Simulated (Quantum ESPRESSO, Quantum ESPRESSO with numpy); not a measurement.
## CsH (invented, started as wurtzite): Seebeck coefficient, 300 K against p-type doping, fitted and tested on a withheld row

System: CsH (invented, started as wurtzite), 2 Cs and 2 H in the cell, space group P6_3/mmc. Cell as run: a = 5.341, b = 5.341, c = 6.399 Å, angles 90.0, 90.0, 120.0°, 4 atoms. From the study “Band extrema and thermoelectric coefficients of CsH (invented, started as wurtzite)”.

Method: DFT PBE, scalar-relativistic, plane waves, GBRV ultrasoft pseudopotentials (Quantum ESPRESSO 7.5). Settings shared by all rows: cutoff 40 Ry. Semilocal functionals usually give gaps that are too small, and light masses that are too light along with them. Spin–orbit coupling is left out, which can shift and split bands of the heavier elements. The structure was built on a prototype and is not known to exist; its stability against other structures was not tested.

Mean of the diagonal.

Computed values, one withheld:

```csv
p-type doping (cm⁻³),"Seebeck coefficient, 300 K (μV/K)"
1.000e17,?
1.000e18,699.8
3.000e18,605.2
1.000e19,501.7
3.000e19,407.7
1.000e20,306.3
3.000e20,217.9
1.000e21,130.7
```

Q: What Seebeck coefficient, 300 K should the row at p-type doping = 1.000e17 cm⁻³ hold? Fit a suitable law to the other rows.

**Law.** For a non-degenerate semiconductor the Seebeck coefficient moves by (k/e) ln 10 = 198 μV/K for each decade of carriers, a straight line in log10 n. Only rows with |S| over 200 μV/K (a picked bound, near the onset of degeneracy) and past any maximum of |S| are used. In symbols, S = c0 + c1 log10 n, with Seebeck coefficient, 300 K in μV/K.

**Fit.** Least squares on 6 rows: the means are 19.2385 for log10 n and 456.433 for the value; the sums about the means are Sxx = 4.34129 and Sxy = -846.865. So c1 = Sxy/Sxx = -195.072 and c0 = 456.433 − c1 × 19.2385 = 4209.32.

```csv
p-type doping (cm⁻³),log10 n,computed,fit,computed − fit
1.000e18,18,699.8,698.02,1.78
3.000e18,18.477,605.2,604.97,0.23
1.000e19,19,501.7,502.95,-1.25
3.000e19,19.477,407.7,409.90,-2.20
1.000e20,20,306.3,307.88,-1.58
3.000e20,20.477,217.9,214.83,3.07
```

The slope is -195 μV/K a decade, 98 % of the non-degenerate 198.

**Prediction.** At p-type doping = 1.000e17 cm⁻³, log10 n = 17, so the law predicts 893.10 μV/K. The computed value is 898.2 μV/K, 5.10 above the prediction (0.6 % of it). The row lies beyond the fitted rows, so this is an extrapolation. The miss is 2.7 times the rms residual of the fit, 1.89.

Wall times in the study that this comes from, which may hold more runs than are used here (Quantum ESPRESSO's pw.x, PBE, CsH, 4 atoms, cutoff 40 Ry), all on 4 MPI ranks of Arm Neoverse N1, shared host:

| run | k-mesh | dense mesh | runs | wall time |
| --- | --- | --- | --- | --- |
| SCF | 6×6×4 | – | 2 | 10 to 18 s each |
| cell relaxation | 6×6×4 | – | 1 | 6.3 min |
| states at fixed density | 12×12×10 | 12×12×10 | 1 | 84 s |
| bands at fixed density | – | – | 4 | 17 to 83 s each |

Each time is that of one step. Some steps read the files of earlier runs, which need not all be listed here.

[Launcher and loader lines and one remark on files are left out of these logs.]

[Logs are printed without paths, hosts, clocks, repeated set-up lines and the standing remarks that a program may print on its own settings, such as how far it seeks lower states.]

[Hosts, paths, dates, database ids (printed as entryN), source tags and the programs' standing remarks are cut or masked in the printed files.]
